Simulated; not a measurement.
# HgTe (model cell, started as NiAs type): phonon inputs changed, part 2 of 2

Which inputs matter for the phonons of HgTe (model cell, started as NiAs type), and which break the run?

DFT PBE, scalar-relativistic, plane waves, PAW.

So far, highest optical mode at the zone centre (no LO-TO term) (cm⁻¹): step 2 (linear response at the zone centre) 86; step 3 (phonons on a q mesh) 86; step 4 (test: SCF threshold 1e-05 eV) 86.0.

The structure was built from a prototype and need not be the compound's stable phase.

## 5. Test: Fermi-Dirac smearing 0.025 eV

The change under test: Fermi-Dirac smearing 0.025 eV. Smearing changes how the states near the Fermi level or the gap screen a displacement.

input.yaml reads:

```yaml
crystal:
  lattice:
    - [4.2647185345, 2.7785e-06, 0.0]
    - [-2.1323616735, 3.6933532016, 0.0]
    - [0.0, 0.0, 7.4670364397]
  atoms:
    - { symbol: Hg, position: [0.0, 0.0, 0.0] }
    - { symbol: Hg, position: [0.0, 0.0, 0.5] }
    - { symbol: Te, position: [0.3333333333, 0.6666666667, 0.25] }
    - { symbol: Te, position: [0.6666666667, 0.3333333333, 0.75] }
kpoints:
  mp_grid: { grid: [10, 10, 6] }
hamiltonian:
  xc: pbe
scf:
  occupations: { method: fermi_dirac, width: 0.025 }
output:
  eigenvalues: true
phonons:
  method: dfpt
  qmesh: [2, 2, 1]
  temperatures: { t_max: 1000, t_step: 50 }
  qpath:
    path:
      - [[0.0, 0.0, 0.0], [0.5, 0.0, 0.0], [0.33333333, 0.33333333, 0.0], [0.0, 0.0, 0.0], [0.0, 0.0, 0.5], [0.5, 0.0, 0.5], [0.33333333, 0.33333333, 0.5], [0.0, 0.0, 0.5]]
      - [[0.5, 0.0, 0.5], [0.5, 0.0, 0.0]]
      - [[0.33333333, 0.33333333, 0.5], [0.33333333, 0.33333333, 0.0]]
    npoints: 10
```

Started as:

```bash
dft run input.yaml --threads 4 --pin off --max-ram 7168MiB --backend cpu --events-out ev --progress --plain --runs-dir out
```

Numbers of over 12 decimals in the logs are rounded to 6 here.

The program printed:

```text
[...]
Crystal: 4 atoms, lattice volume = 117.614 Å³
Basis set: ecut = 420 eV, 2299 PW (Γ), exchange–correlation on 60×60×100 points (8 copies of the dense FFT grid, shifted against one another)
Bands: 44, of which v1, the nominal top of the filled ones, is band 36 counted from 1 (35 counted from 0)
Symmetry: 24 space group operations
k-points: 56 of 600
[...]
SCF iter   1: F=—  HF=-41586.690924 eV  |F-HF|=—  |Δ(HF+E_count)|=         —  Δρ=1.41e-3  dr2=2.70e-3  ethr=1.77e-3  ⟨swp⟩=7.2  Hψ=9748  notcnv=0  defer=17
[...]
SCF iter   8: F=-41586.691454 eV  HF=-41586.691454 eV  |F-HF|=0.00e0  |Δ(HF+E_count)|=  4.37e-11  Δρ=7.30e-8  dr2=3.32e-12  ethr=1.00e-12  ⟨swp⟩=10.4  Hψ=15053  notcnv=0
SCF 1 converged in 8 iterations: F = -41586.691454 eV  dr2 = 3.32e-12
[...]
SCF converged after 8 iterations
Free energy (F): -41586.691454 eV
[...]
Internal energy: -41586.687584 eV  (E = F + TS)
E sigma→0 (E₀):  -41586.689519 eV
Entropy (-TS):   -0.003870 eV (-0.968 meV/atom)
Fermi energy:    10.464348 eV
[...]
--- Band table (eV; the first three rows and the last of 56) ---
  k-point 0: bands = [... 32 lower, 9.4650, 9.9687, 9.9687, 10.8677, 10.8677, 13.3593, 14.8929, 15.6481, ... 4 higher]
  k-point 1: bands = [... 32 lower, 10.0317, 10.0317, 10.4193, 10.8107, 10.8107, 13.2734, 14.8993, 15.6703, ... 4 higher]
  k-point 2: bands = [... 32 lower, 10.2021, 10.2021, 10.6523, 10.6523, 11.4339, 12.9350, 15.0575, 15.7518, ... 4 higher]
  k-point 55: bands = [... 32 lower, 7.4341, 7.4341, 10.1435, 10.1435, 11.4161, 11.4161, 13.6588, 13.6588, ... 4 higher]
[...]
ASR residual: 3.615e-4 → 0.000e0 eV/Å²; symmetrization residual: 5.380e-5 eV/Å²
  ASR residual per site (eV/Å²): 3.16e-4 3.16e-4 3.61e-4 3.61e-4
[...]
--- Phonons (arbitrary-q DFPT): 2 irreducible q on the 2×2×1 mesh ---
[...]
interpolated dispersion: 93 rows × 12 modes
[...]
```

Elapsed: 96 s, on 4 threads of AMD EPYC 9R45, shared host; peak memory 3.3 GiB.

This step gave:

| Quantity | Value |
| --- | --- |
| sum-rule residual before enforcement | 3.61e-4 eV/Å² |
| highest optical mode at the zone centre (no LO-TO term) | 86 cm⁻¹ |
| lowest optical zone-centre mode | 28.93 cm⁻¹ |
| lowest mode on the q mesh (acoustic modes at Γ apart) | -31.33 cm⁻¹ |
| highest frequency at a solved wavevector (no LO-TO term at Γ) | 112.4 cm⁻¹ |

Frequencies (cm⁻¹) solved at each irreducible wavevector; negative means imaginary. Frequencies by wavevector, by row:

| q in reciprocal lattice units | star | mode 1 | mode 2 | mode 3 | mode 4 | mode 10 | mode 11 | mode 12 |
| --- | --- | --- | --- | --- | --- | --- | --- | --- |
| 0 0 0 | 1 | 0 | 0 | 0 | 28.9 | 77.5 | 83.5 | 86 |
| 0 -0.5 0 | 3 | -31.3 | 21 | 32.1 | 32.9 | 91.5 | 98.2 | 112.4 |

Patterns of degenerate modes are one choice out of their space. Modes at Γ, with each element's share of the kinetic energy:

| mode | frequency (cm⁻¹) | symmetry | Hg % | Te % |
| --- | --- | --- | --- | --- |
| 1 | 0.0 | acoustic | 61 | 39 |
| 2 | 0.0 | acoustic | 61 | 39 |
| 3 | 0.0 | acoustic | 61 | 39 |
| 4 | 28.9 | E2g | 0 | 100 |
| 5 | 28.9 | E2g | 0 | 100 |
| 6 | 48.0 | E2u | 100 | 0 |
| 7 | 48.0 | E2u | 100 | 0 |
| 8 | 68.3 | A2u | 39 | 61 |
| 9 | 77.5 | E1u | 39 | 61 |
| 10 | 77.5 | E1u | 39 | 61 |
| 11 | 83.5 | B2u | 100 | 0 |
| 12 | 86.0 | B1g | 0 | 100 |

With Fermi-Dirac smearing 0.025 eV the modes on the same q mesh, paired by rank, move by up to 1.1 cm⁻¹.

## 6. Test: response accuracy high

The change under test: response accuracy high. The key sets when the response loops end.

Changes to input.yaml since step 5:

```diff
@@ -15,3 +15,3 @@
 scf:
-  occupations: { method: fermi_dirac, width: 0.025 }
+  occupations: { method: methfessel_paxton, width: 0.15 }
 output:
@@ -28 +28,2 @@
     npoints: 10
+  response_accuracy: high
```

The program printed:

```text
[...]
Crystal: 4 atoms, lattice volume = 117.614 Å³
Basis set: ecut = 420 eV, 2299 PW (Γ), exchange–correlation on 60×60×100 points (8 copies of the dense FFT grid, shifted against one another)
Bands: 44, of which v1, the nominal top of the filled ones, is band 36 counted from 1 (35 counted from 0)
Symmetry: 24 space group operations
k-points: 56 of 600
[...]
SCF iter   1: F=—  HF=-41586.689508 eV  |F-HF|=—  |Δ(HF+E_count)|=         —  Δρ=1.43e-3  dr2=2.80e-3  ethr=1.77e-3  ⟨swp⟩=7.6  Hψ=9747  notcnv=0  defer=13
[...]
SCF iter   8: F=-41586.690016 eV  HF=-41586.690016 eV  |F-HF|=1.46e-11  |Δ(HF+E_count)|=  1.31e-10  S|Δr|=    0.00e0  Δρ=6.68e-8  dr2=2.26e-12  ethr=1.00e-12  ⟨swp⟩=12.0  Hψ=14127  notcnv=0
SCF 1 converged in 8 iterations: F = -41586.690016 eV  dr2 = 2.26e-12
[...]
SCF converged after 8 iterations
[...]
Free energy (F): -41586.690016 eV
[...]
Internal energy: -41586.689625 eV  (E = F + TS)
E sigma→0 (E₀):  -41586.689918 eV
Entropy (-TS):   -0.000391 eV (-0.098 meV/atom)
Fermi energy:    10.472399 eV
[...]
--- Band table (eV; the first three rows and the last of 56) ---
  k-point 0: bands = [... 32 lower, 9.4647, 9.9701, 9.9701, 10.8690, 10.8690, 13.3596, 14.8920, 15.6485, ... 4 higher]
  k-point 1: bands = [... 32 lower, 10.0331, 10.0331, 10.4190, 10.8121, 10.8121, 13.2736, 14.8987, 15.6707, ... 4 higher]
  k-point 2: bands = [... 32 lower, 10.2035, 10.2035, 10.6537, 10.6537, 11.4337, 12.9350, 15.0571, 15.7520, ... 4 higher]
  k-point 55: bands = [... 32 lower, 7.4342, 7.4342, 10.1438, 10.1438, 11.4164, 11.4164, 13.6581, 13.6581, ... 4 higher]
[...]
ASR residual: 6.579e-5 → 0.000e0 eV/Å²; symmetrization residual: 4.265e-7 eV/Å²
  ASR residual per site (eV/Å²): 1.95e-5 1.95e-5 6.58e-5 6.58e-5
[...]
--- Phonons (arbitrary-q DFPT): 2 irreducible q on the 2×2×1 mesh ---
[...]
interpolated dispersion: 93 rows × 12 modes
[...]
```

Run time: 1.9 min. Hardware: 4 threads; peak memory 3.4 GiB; 7.4 min of CPU time.

Numbers from this step:

```
sum-rule residual before enforcement                          : 6.58e-5 eV/Å²
lowest mode on the q mesh (acoustic modes at Γ apart)         : -31.77 cm⁻¹
highest frequency at a solved wavevector (no LO-TO term at Γ) : 112.3 cm⁻¹
```

Frequencies (cm⁻¹) solved at each irreducible wavevector; negative means imaginary. Frequencies by wavevector, by row:

| q in reciprocal lattice units | star | mode 1 | mode 2 | mode 3 | mode 4 | mode 10 | mode 11 | mode 12 |
| --- | --- | --- | --- | --- | --- | --- | --- | --- |
| 0 0 0 | 1 | 0 | 0 | 0 | 28.9 | 77.1 | 83.5 | 86 |
| 0 -0.5 0 | 3 | -31.8 | 20.9 | 32.8 | 34 | 91.6 | 97.4 | 112.3 |

Patterns of degenerate modes are one choice out of their space. Modes at Γ, with each element's share of the kinetic energy:

| mode | frequency (cm⁻¹) | symmetry | Hg % | Te % |
| --- | --- | --- | --- | --- |
| 1 | 0.0 | acoustic | 61 | 39 |
| 2 | 0.0 | acoustic | 61 | 39 |
| 3 | 0.0 | acoustic | 61 | 39 |
| 4 | 28.9 | E2g | 0 | 100 |
| 5 | 28.9 | E2g | 0 | 100 |
| 6 | 47.8 | E2u | 100 | 0 |
| 7 | 47.8 | E2u | 100 | 0 |
| 8 | 67.7 | A2u | 39 | 61 |
| 9 | 77.1 | E1u | 39 | 61 |
| 10 | 77.1 | E1u | 39 | 61 |
| 11 | 83.5 | B2u | 100 | 0 |
| 12 | 86.0 | B1g | 0 | 100 |

With response accuracy high the modes on the same q mesh, paired by rank, move by less than 0.1 cm⁻¹.

## 7. What came out

```json
{
 "highest optical mode at the zone centre (no LO-TO term), base": "86.0 cm⁻¹",
 "lowest optical zone-centre mode, base": "28.9 cm⁻¹",
 "highest optical mode at the zone centre (no LO-TO term), SCF threshold 1e-05 eV": "86.0 cm⁻¹",
 "lowest optical zone-centre mode, SCF threshold 1e-05 eV": "28.9 cm⁻¹",
 "highest optical mode at the zone centre (no LO-TO term), Fermi-Dirac smearing 0.025 eV": "86.0 cm⁻¹",
 "lowest optical zone-centre mode, Fermi-Dirac smearing 0.025 eV": "28.9 cm⁻¹",
 "highest optical mode at the zone centre (no LO-TO term), response accuracy high": "86.0 cm⁻¹",
 "lowest optical zone-centre mode, response accuracy high": "28.9 cm⁻¹"
}
```

**Reading.** Of the tests that ran, the largest move (1.1 cm⁻¹) comes with Fermi-Dirac smearing 0.025 eV. With SCF threshold 1e-05 eV the modes on the same q mesh, paired by rank, move by up to 0.1 cm⁻¹. With Fermi-Dirac smearing 0.025 eV the modes on the same q mesh, paired by rank, move by up to 1.1 cm⁻¹. With response accuracy high the modes on the same q mesh, paired by rank, move by less than 0.1 cm⁻¹. The base run itself has imaginary modes: it ran to its end, but the structure is not a minimum. The q mesh is too sparse to interpolate, so only the solved wavevectors are given. With no gap, or one that is small against the smearing, the frequencies hang on the k mesh and the smearing, most of all near Kohn anomalies. Spin-orbit coupling is left out, which can matter for the heavy elements here. A phonon run warned that its eigensolver left some bands unconverged in a pass. The starting cell was built on a prototype and not taken from a measurement, so the phase need not exist. These are harmonic frequencies at zero temperature: anharmonic shifts, linewidths and thermal expansion are left out.

[Logs are printed without paths, hosts, clocks, repeated set-up lines and the standing remarks that a program may print on its own settings, such as how far it seeks lower states.]

[Hosts, paths, dates, database ids (printed as entryN), source tags and the programs' standing remarks are cut or masked in the printed files.]
